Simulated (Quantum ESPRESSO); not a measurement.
# 2H-MoSe2, 1 layer, stepped through biaxial strain, part 2 of 7

What law, if any, do the results for 2H-MoSe2, 1 layer follow against biaxial strain?

Quantum ESPRESSO 7.5; plane-wave DFT, PBE, GBRV ultrasoft pseudopotentials.

So far. Step 2 (Variable-cell relaxation of the reference):  The last row is no step: it is a fresh SCF in the final cell with a new plane-wave basis, +0 meV from the row before.

## (3) Relaxing the ions, -4 %

Contents of m0.relax.in:

```
&control
  prefix = 'm0.relax'
  outdir = './out'
  pseudo_dir = './pseudo'
  nstep = 40
  forc_conv_thr = 0.0003
  calculation = 'relax'
  tstress = .true.
/
&system
  ibrav = 0
  nat = 3
  ntyp = 2
  ecutwfc = 50
  ecutrho = 250
  occupations = 'smearing'
  smearing = 'fd'
  degauss = 0.002
/
&electrons
  conv_thr = 1e-09
  mixing_beta = 0.4
  electron_maxstep = 120
  mixing_mode = 'plain'
/
&ions
/
ATOMIC_SPECIES
  Se  78.9710  se_pbe_v1.uspp.F.UPF
  Mo  95.9500  mo_pbe_v1.uspp.F.UPF
CELL_PARAMETERS angstrom
  3.18560168544000 0.00000000000000 0.00000000000000
  -1.59280084224000 2.75881198560000 0.00000000000000
  0.00000000000000 0.00000000000000 18.53106367400000
ATOMIC_POSITIONS crystal
  Se  0.333333333300 0.666666666700 0.409929384600
  Mo  0.000000000000 0.000000000000 0.500000000000
  Se  0.333333333300 0.666666666700 0.590070615400
K_POINTS automatic
  12 12 1 0 0 0
```

Started as:

```bash
OMP_NUM_THREADS=1 mpirun -n 4 pw.x -nk 4 -in m0.relax.in > m0.relax.out
```

Log:

```text
[banner, memory and clock lines left out]
Program PWSCF v.7.5 starts
[citation notice left out]

[...]
Message from routine setup:
[...]
bravais-lattice index     =            0
     lattice parameter (alat)  =       6.0199  a.u.
     unit-cell volume          =    1099.0325 (a.u.)^3
     number of atoms/cell      =            3
     number of atomic types    =            2
     number of electrons       =        26.00
     number of Kohn-Sham states=           17
     kinetic-energy cutoff     =      50.0000  Ry
     charge density cutoff     =     250.0000  Ry
     scf convergence threshold =      1.0E-09
     mixing beta               =       0.4000
     number of iterations used =            8  plain     mixing
     energy convergence thresh.=      1.0E-04
     force convergence thresh. =      3.0E-04
     Exchange-correlation= SLA  PW   PBE  PBE
                           (   1   4   3   4   0   0   0)
     nstep                     =           40

[...]
PseudoPot. # 1 for Se read from file:
     ./pseudo/se_pbe_v1.uspp.F.UPF
     Pseudo is Ultrasoft + core correction, Zval =  6.0
     Generated by new atomic code, or converted to UPF format
     Using radial grid of  877 points,  6 beta functions with:
                l(1) =   0
                l(2) =   0
                l(3) =   1
                l(4) =   1
                l(5) =   2
                l(6) =   2
     Q(r) pseudized with  8 coefficients,  rinner =    1.300   1.300   1.300
                                                       1.300   1.300

     PseudoPot. # 2 for Mo read from file:
     ./pseudo/mo_pbe_v1.uspp.F.UPF
     Pseudo is Ultrasoft + core correction, Zval = 14.0
     Generated by new atomic code, or converted to UPF format
     Using radial grid of  889 points,  6 beta functions with:
                l(1) =   0
                l(2) =   0
                l(3) =   1
                l(4) =   1
                l(5) =   2
                l(6) =   2
     Q(r) pseudized with  6 coefficients,  rinner =    1.000   1.000   1.000
                                                       1.000   1.000

     atomic species   valence    mass     pseudopotential
     Se                6.00    78.97100     Se( 1.00)
     Mo               14.00    95.95000     Mo( 1.00)

     12 Sym. Ops. (no inversion) found

[...]
number of k points=    19  Fermi-Dirac smearing, width (Ry)=  0.0020
[...]
Dense  grid:    73293 G-vectors     FFT dimensions: (  32,  32, 180)

     Smooth grid:    52579 G-vectors     FFT dimensions: (  27,  27, 160)

     Initial potential from superposition of free atoms

     starting charge      25.9988, renormalised to      26.0000

     negative rho (up, down):  2.225E-03 0.000E+00
     Starting wfcs are   21 randomized atomic wfcs

     per-process dynamical memory:    57.7 Mb

     Self-consistent Calculation

     iteration #  1     ecut=    50.00 Ry     beta= 0.40
     Davidson diagonalization with overlap
     ethr =  1.00E-02,  avg # of iterations =  2.0

     negative rho (up, down):  2.286E-03 0.000E+00

     total energy              =    -226.56566736 Ry
     estimated scf accuracy    <       0.28999518 Ry

     iteration #  2     ecut=    50.00 Ry     beta= 0.40
[...]
negative rho (up, down):  2.194E-03 0.000E+00

[...]
total energy              =    -226.59462139 Ry
     estimated scf accuracy    <       0.76050951 Ry

     iteration #  3     ecut=    50.00 Ry     beta= 0.40
[...]
negative rho (up, down):  2.201E-03 0.000E+00

[...]
total energy              =    -226.67909521 Ry
     estimated scf accuracy    <       0.00905999 Ry

     iteration #  4     ecut=    50.00 Ry     beta= 0.40
[...]
negative rho (up, down):  2.223E-03 0.000E+00

[...]
total energy              =    -226.68123423 Ry
     estimated scf accuracy    <       0.00652343 Ry

     iteration #  5     ecut=    50.00 Ry     beta= 0.40
[...]
negative rho (up, down):  2.236E-03 0.000E+00

[...]
total energy              =    -226.68208295 Ry
     estimated scf accuracy    <       0.00026014 Ry

     iteration #  6     ecut=    50.00 Ry     beta= 0.40
[...]
negative rho (up, down):  2.241E-03 0.000E+00

[...]
total energy              =    -226.68218689 Ry
     estimated scf accuracy    <       0.00001614 Ry

     iteration #  7     ecut=    50.00 Ry     beta= 0.40
[...]
negative rho (up, down):  2.246E-03 0.000E+00

[...]
total energy              =    -226.68219598 Ry
     estimated scf accuracy    <       0.00000223 Ry

     iteration #  8     ecut=    50.00 Ry     beta= 0.40
[...]
negative rho (up, down):  2.247E-03 0.000E+00

[...]
total energy              =    -226.68219656 Ry
     estimated scf accuracy    <       0.00000012 Ry

     iteration #  9     ecut=    50.00 Ry     beta= 0.40
[...]
negative rho (up, down):  2.248E-03 0.000E+00

[...]
total energy              =    -226.68219669 Ry
     estimated scf accuracy    <       0.00000003 Ry

     iteration # 10     ecut=    50.00 Ry     beta= 0.40
[...]
negative rho (up, down):  2.249E-03 0.000E+00

[...]
total energy              =    -226.68219670 Ry
     estimated scf accuracy    <          2.4E-09 Ry

     iteration # 11     ecut=    50.00 Ry     beta= 0.40
[...]
negative rho (up, down):  2.249E-03 0.000E+00

[...]
End of self-consistent calculation

          k = 0.0000 0.0000 0.0000 (  6583 PWs)   bands (ev):

   -60.2075 -34.4474 -34.1428 -34.1428 -14.1642 -13.0907  -5.2927  -1.6800
    -1.5826  -1.5826  -0.4875  -0.4875  -0.0727   3.7674   3.7674   4.0227
     4.0227

          k = 0.0000 0.0962 0.0000 (  6557 PWs)   bands (ev):

   -60.2050 -34.4419 -34.1683 -34.1485 -14.0533 -13.0291  -5.1601  -1.9251
    -1.8519  -1.4699  -0.6654  -0.4149  -0.0750   3.4475   3.4902   3.8500
     3.9232

[...]
the Fermi energy is     1.0962 ev

!    total energy              =    -226.68219670 Ry
     estimated scf accuracy    <          2.3E-10 Ry
     smearing contrib. (-TS)   =      -0.00000000 Ry
     internal energy E=F+TS    =    -226.68219670 Ry

     The total energy is F=E-TS. E is the sum of the following terms:
     one-electron contribution =    -961.82122145 Ry
     hartree contribution      =     482.92945474 Ry
     xc contribution           =     -79.00053253 Ry
     ewald contribution        =     331.21010254 Ry

     convergence has been achieved in  11 iterations

     negative rho (up, down):  2.249E-03 0.000E+00

     Forces acting on atoms (cartesian axes, Ry/au):

     atom    1 type  1   force =     0.00000000    0.00000000   -0.03326867
     atom    2 type  2   force =     0.00000000    0.00000000    0.00000000
     atom    3 type  1   force =     0.00000000    0.00000000    0.03326867

     Total force =     0.047049     Total SCF correction =     0.000009

     Computing stress (Cartesian axis) and pressure

     negative rho (up, down):  2.249E-03 0.000E+00
          total   stress  (Ry/bohr**3)                   (kbar)     P=       39.22
   0.00030476  -0.00000000   0.00000000           44.83       -0.00        0.00
  -0.00000000   0.00030476   0.00000000           -0.00       44.83        0.00
   0.00000000  -0.00000000   0.00019040            0.00       -0.00       28.01

     BFGS Geometry Optimization
     Energy error            =      2.2E-03 Ry
     Gradient error          =      3.3E-02 Ry/Bohr

     number of scf cycles    =   1
     number of bfgs steps    =   0

     energy             new  =    -226.6821967003 Ry

     new trust radius        =       0.0332686666 bohr
     new conv_thr            =       0.0000000010 Ry

ATOMIC_POSITIONS (crystal)
Se               0.3333333333        0.6666666667        0.4089793571
Mo               0.0000000000        0.0000000000        0.5000000000
Se               0.3333333333        0.6666666667        0.5910206429

[...]
NEW-OLD atomic charge density approx. for the potential

     negative rho (up, down):  2.235E-03 0.000E+00

     per-process dynamical memory:    62.0 Mb

[...]
!    total energy              =    -226.68399074 Ry
[...]
Total force =     0.029348     Total SCF correction =     0.000035
[...]
number of bfgs steps    =   1
[...]
energy             new  =    -226.6839907412 Ry
[...]
new trust radius        =       0.0365955332 bohr
[...]
!    total energy              =    -226.68502603 Ry
[...]
Total force =     0.010818     Total SCF correction =     0.000020
[...]
number of bfgs steps    =   2
[...]
energy             new  =    -226.6850260252 Ry
[...]
new trust radius        =       0.0213645745 bohr
[...]
!    total energy              =    -226.68519539 Ry
[...]
Total force =     0.000445     Total SCF correction =     0.000013
[...]
number of bfgs steps    =   3
[...]
energy             new  =    -226.6851953878 Ry
[...]
new trust radius        =       0.0009162141 bohr
[...]
Self-consistent Calculation

     iteration #  1     ecut=    50.00 Ry     beta= 0.40
     Davidson diagonalization with overlap
     ethr =  1.00E-06,  avg # of iterations =  2.0

     Threshold (ethr) on eigenvalues was too large:
     Diagonalizing with lowered threshold

     Davidson diagonalization with overlap
     ethr =  2.98E-10,  avg # of iterations =  5.3

     negative rho (up, down):  2.230E-03 0.000E+00

     total energy              =    -226.68519563 Ry
     estimated scf accuracy    <       0.00000013 Ry

[...]
iteration #  6     ecut=    50.00 Ry     beta= 0.40
[...]
negative rho (up, down):  2.231E-03 0.000E+00

[...]
End of self-consistent calculation

          k = 0.0000 0.0000 0.0000 (  6583 PWs)   bands (ev):

   -60.1938 -34.4161 -34.1052 -34.1052 -14.0061 -13.0650  -5.1408  -1.7669
    -1.3063  -1.3063  -0.2579  -0.2579  -0.1751   3.7708   3.7708   3.9344
     3.9344

          k = 0.0000 0.0962 0.0000 (  6557 PWs)   bands (ev):

   -60.1913 -34.4110 -34.1299 -34.1108 -13.8967 -12.9993  -5.0059  -1.9465
    -1.5803  -1.1956  -0.4341  -0.2612  -0.1653   3.3962   3.4387   3.7687
     3.9103

[...]
the Fermi energy is     1.2279 ev

!    total energy              =    -226.68519568 Ry
     estimated scf accuracy    <          2.6E-12 Ry
     smearing contrib. (-TS)   =      -0.00000000 Ry
     internal energy E=F+TS    =    -226.68519568 Ry

     The total energy is F=E-TS. E is the sum of the following terms:
     one-electron contribution =    -949.25407257 Ry
     hartree contribution      =     476.68244797 Ry
     xc contribution           =     -78.92135894 Ry
     ewald contribution        =     324.80778786 Ry

     convergence has been achieved in   6 iterations

     negative rho (up, down):  2.231E-03 0.000E+00

     Forces acting on atoms (cartesian axes, Ry/au):

     atom    1 type  1   force =    -0.00000000    0.00000000   -0.00000603
     atom    2 type  2   force =     0.00000000    0.00000000    0.00000000
     atom    3 type  1   force =     0.00000000    0.00000000    0.00000603

     Total force =     0.000009     Total SCF correction =     0.000002
     SCF correction compared to forces is large: reduce conv_thr to get better values

     Computing stress (Cartesian axis) and pressure

     negative rho (up, down):  2.231E-03 0.000E+00
          total   stress  (Ry/bohr**3)                   (kbar)     P=       22.84
   0.00023320  -0.00000000   0.00000000           34.31       -0.00        0.00
  -0.00000000   0.00023320   0.00000000           -0.00       34.31        0.00
   0.00000000  -0.00000000  -0.00000068            0.00       -0.00       -0.10

     Energy error            =      2.9E-07 Ry
     Gradient error          =      6.0E-06 Ry/Bohr

     bfgs converged in   5 scf cycles and   4 bfgs steps
     (criteria: energy <  1.0E-04 Ry, force <  3.0E-04 Ry/Bohr)

     End of BFGS Geometry Optimization

     Final energy             =    -226.6851956821 Ry

     File ./out/m0.relax.bfgs deleted, as requested
Begin final coordinates

ATOMIC_POSITIONS (crystal)
Se               0.3333333333        0.6666666667        0.4072980716
Mo              -0.0000000000       -0.0000000000        0.5000000000
Se               0.3333333333        0.6666666667        0.5927019284
End final coordinates

[...]
```

The job ended after 68 s (4 MPI ranks of Arm Neoverse V1, shared host; peak memory 0.57 GiB; 4.5 min of CPU time).

Relaxation path:

```tsv
step	energy less that of the first step (eV)	largest force (eV/Å)
1	0.0000	0.8554
2	-0.0244	0.5336
3	-0.0385	0.1967
4	-0.0408	0.0081
5	-0.0408	0.0002
```

The atoms that moved most (Å):

```tsv
atom	dx	dy	dz	length
Se1	0.000	0.000	-0.049	0.049
Se3	0.000	0.000	0.049	0.049
```

Final coordinates:

```xyz
3
Lattice="3.1856 0.0000 0.0000 -1.5928 2.7588 0.0000 0.0000 0.0000 18.5311" Properties=species:S:1:pos:R:3
Se    0.0000    1.8392    7.5477
Mo    0.0000    0.0000    9.2655
Se    0.0000    1.8392   10.9834
```

The relaxation lowers the energy by 14 meV an atom.

Read from the output:

- free energy: -3084.2092 eV
- Fermi energy: 1.228 eV

## (4) Self-consistent run, -4 %

The self-consistent run of this member.

Contents of m0.scf.in:

```
&control
  prefix = 'm0.scf'
  outdir = './out'
  pseudo_dir = './pseudo'
  calculation = 'scf'
  tprnfor = .true.
/
&system
  ibrav = 0
  nat = 3
  ntyp = 2
  ecutwfc = 40
  ecutrho = 200
  occupations = 'smearing'
  smearing = 'fd'
  degauss = 0.002
  nbnd = 17
/
&electrons
  conv_thr = 1e-09
  mixing_beta = 0.4
  electron_maxstep = 120
  mixing_mode = 'plain'
/
ATOMIC_SPECIES
  Se  78.9710  se_pbe_v1.uspp.F.UPF
  Mo  95.9500  mo_pbe_v1.uspp.F.UPF
CELL_PARAMETERS angstrom
  3.18560168544000 0.00000000000000 0.00000000000000
  -1.59280084224000 2.75881198560000 0.00000000000000
  0.00000000000000 0.00000000000000 18.53106367400000
ATOMIC_POSITIONS crystal
  Se  0.333333333300 0.666666666700 0.407298071600
  Mo  0.000000000000 0.000000000000 0.500000000000
  Se  0.333333333300 0.666666666700 0.592701928400
K_POINTS automatic
  12 12 1 0 0 0
```

Started as:

```bash
OMP_NUM_THREADS=1 mpirun -n 4 pw.x -nk 4 -in m0.scf.in > m0.scf.out
```

Log:

```text
[banner, memory and clock lines left out]
Program PWSCF v.7.5 starts
[citation notice left out]

[...]
Message from routine setup:
[...]
bravais-lattice index     =            0
     lattice parameter (alat)  =       6.0199  a.u.
     unit-cell volume          =    1099.0325 (a.u.)^3
     number of atoms/cell      =            3
     number of atomic types    =            2
     number of electrons       =        26.00
     number of Kohn-Sham states=           17
     kinetic-energy cutoff     =      40.0000  Ry
     charge density cutoff     =     200.0000  Ry
     scf convergence threshold =      1.0E-09
     mixing beta               =       0.4000
     number of iterations used =            8  plain     mixing
     Exchange-correlation= SLA  PW   PBE  PBE
                           (   1   4   3   4   0   0   0)

[...]
PseudoPot. # 1 for Se read from file:
     ./pseudo/se_pbe_v1.uspp.F.UPF
     Pseudo is Ultrasoft + core correction, Zval =  6.0
     Generated by new atomic code, or converted to UPF format
     Using radial grid of  877 points,  6 beta functions with:
                l(1) =   0
                l(2) =   0
                l(3) =   1
                l(4) =   1
                l(5) =   2
                l(6) =   2
     Q(r) pseudized with  8 coefficients,  rinner =    1.300   1.300   1.300
                                                       1.300   1.300

     PseudoPot. # 2 for Mo read from file:
     ./pseudo/mo_pbe_v1.uspp.F.UPF
     Pseudo is Ultrasoft + core correction, Zval = 14.0
     Generated by new atomic code, or converted to UPF format
     Using radial grid of  889 points,  6 beta functions with:
                l(1) =   0
                l(2) =   0
                l(3) =   1
                l(4) =   1
                l(5) =   2
                l(6) =   2
     Q(r) pseudized with  6 coefficients,  rinner =    1.000   1.000   1.000
                                                       1.000   1.000

     atomic species   valence    mass     pseudopotential
     Se                6.00    78.97100     Se( 1.00)
     Mo               14.00    95.95000     Mo( 1.00)

     12 Sym. Ops. (no inversion) found

[...]
number of k points=    19  Fermi-Dirac smearing, width (Ry)=  0.0020
[...]
Dense  grid:    52579 G-vectors     FFT dimensions: (  27,  27, 160)

     Smooth grid:    37461 G-vectors     FFT dimensions: (  25,  25, 144)

     Initial potential from superposition of free atoms

     starting charge      25.9988, renormalised to      26.0000

     negative rho (up, down):  2.267E-03 0.000E+00
     Starting wfcs are   21 randomized atomic wfcs

     per-process dynamical memory:    42.6 Mb

     Self-consistent Calculation

     iteration #  1     ecut=    40.00 Ry     beta= 0.40
     Davidson diagonalization with overlap
     ethr =  1.00E-02,  avg # of iterations =  2.0

     negative rho (up, down):  2.339E-03 0.000E+00

     total energy              =    -226.55871279 Ry
     estimated scf accuracy    <       0.30454332 Ry

     iteration #  2     ecut=    40.00 Ry     beta= 0.40
[...]
negative rho (up, down):  2.267E-03 0.000E+00

[...]
total energy              =    -226.57957914 Ry
     estimated scf accuracy    <       0.95244911 Ry

     iteration #  3     ecut=    40.00 Ry     beta= 0.40
[...]
negative rho (up, down):  2.277E-03 0.000E+00

[...]
total energy              =    -226.68070283 Ry
     estimated scf accuracy    <       0.00926185 Ry

     iteration #  4     ecut=    40.00 Ry     beta= 0.40
[...]
negative rho (up, down):  2.297E-03 0.000E+00

[...]
total energy              =    -226.68296061 Ry
     estimated scf accuracy    <       0.00831790 Ry

     iteration #  5     ecut=    40.00 Ry     beta= 0.40
[...]
negative rho (up, down):  2.312E-03 0.000E+00

[...]
total energy              =    -226.68400814 Ry
     estimated scf accuracy    <       0.00028049 Ry

     iteration #  6     ecut=    40.00 Ry     beta= 0.40
[...]
negative rho (up, down):  2.318E-03 0.000E+00

[...]
total energy              =    -226.68411577 Ry
     estimated scf accuracy    <       0.00001260 Ry

     iteration #  7     ecut=    40.00 Ry     beta= 0.40
[...]
negative rho (up, down):  2.324E-03 0.000E+00

[...]
total energy              =    -226.68412431 Ry
     estimated scf accuracy    <       0.00000328 Ry

     iteration #  8     ecut=    40.00 Ry     beta= 0.40
[...]
negative rho (up, down):  2.325E-03 0.000E+00

[...]
total energy              =    -226.68412496 Ry
     estimated scf accuracy    <       0.00000017 Ry

     iteration #  9     ecut=    40.00 Ry     beta= 0.40
[...]
negative rho (up, down):  2.327E-03 0.000E+00

[...]
total energy              =    -226.68412517 Ry
     estimated scf accuracy    <       0.00000003 Ry

     iteration # 10     ecut=    40.00 Ry     beta= 0.40
[...]
negative rho (up, down):  2.327E-03 0.000E+00

[...]
total energy              =    -226.68412518 Ry
     estimated scf accuracy    <          3.2E-09 Ry

     iteration # 11     ecut=    40.00 Ry     beta= 0.40
[...]
negative rho (up, down):  2.328E-03 0.000E+00

[...]
End of self-consistent calculation

          k = 0.0000 0.0000 0.0000 (  4619 PWs)   bands (ev):

   -60.1940 -34.4153 -34.1044 -34.1044 -14.0054 -13.0642  -5.1401  -1.7660
    -1.3056  -1.3056  -0.2572  -0.2572  -0.1741   3.7716   3.7716   3.9354
     3.9354

          k = 0.0000 0.0962 0.0000 (  4649 PWs)   bands (ev):

   -60.1916 -34.4102 -34.1291 -34.1100 -13.8959 -12.9984  -5.0052  -1.9457
    -1.5796  -1.1948  -0.4334  -0.2605  -0.1643   3.3974   3.4396   3.7697
     3.9111

[...]
the Fermi energy is     1.2286 ev

!    total energy              =    -226.68412518 Ry
     estimated scf accuracy    <          4.0E-10 Ry
     smearing contrib. (-TS)   =      -0.00000000 Ry
     internal energy E=F+TS    =    -226.68412518 Ry

     The total energy is F=E-TS. E is the sum of the following terms:
     one-electron contribution =    -949.25314041 Ry
     hartree contribution      =     476.68338508 Ry
     xc contribution           =     -78.92215760 Ry
     ewald contribution        =     324.80778775 Ry

     convergence has been achieved in  11 iterations

     negative rho (up, down):  2.328E-03 0.000E+00

     Forces acting on atoms (cartesian axes, Ry/au):

     atom    1 type  1   force =     0.00000000    0.00000000   -0.00000123
     atom    2 type  2   force =     0.00000000    0.00000000    0.00000000
     atom    3 type  1   force =     0.00000000    0.00000000    0.00000123

     Total force =     0.000002     Total SCF correction =     0.000001
     SCF correction compared to forces is large: reduce conv_thr to get better values

[...]
```

It took 11 s on 4 MPI ranks; peak memory 0.35 GiB; 44 s of CPU time.

Read from the output:

```
free energy                          : -3084.1946 eV
Fermi energy                         : 1.229 eV
valence top, on the run's zero       : 0.5857 eV
conduction bottom, on the run's zero : 1.984 eV
gap by band count                    : 1.398 eV
```

[end of part 2 of 7]

[Logs are printed without paths, hosts, clocks, repeated set-up lines and the standing remarks that a program may print on its own settings, such as how far it seeks lower states.]

[Hosts, paths, dates, database ids (printed as entryN), source tags and the programs' standing remarks are cut or masked in the printed files.]

[Maps of the electrostatic potential energy from the unnamed code leave out the sawtooth potential of an applied field or a dipole correction, so their vacuum need not be flat; planar profiles and work functions include it.]
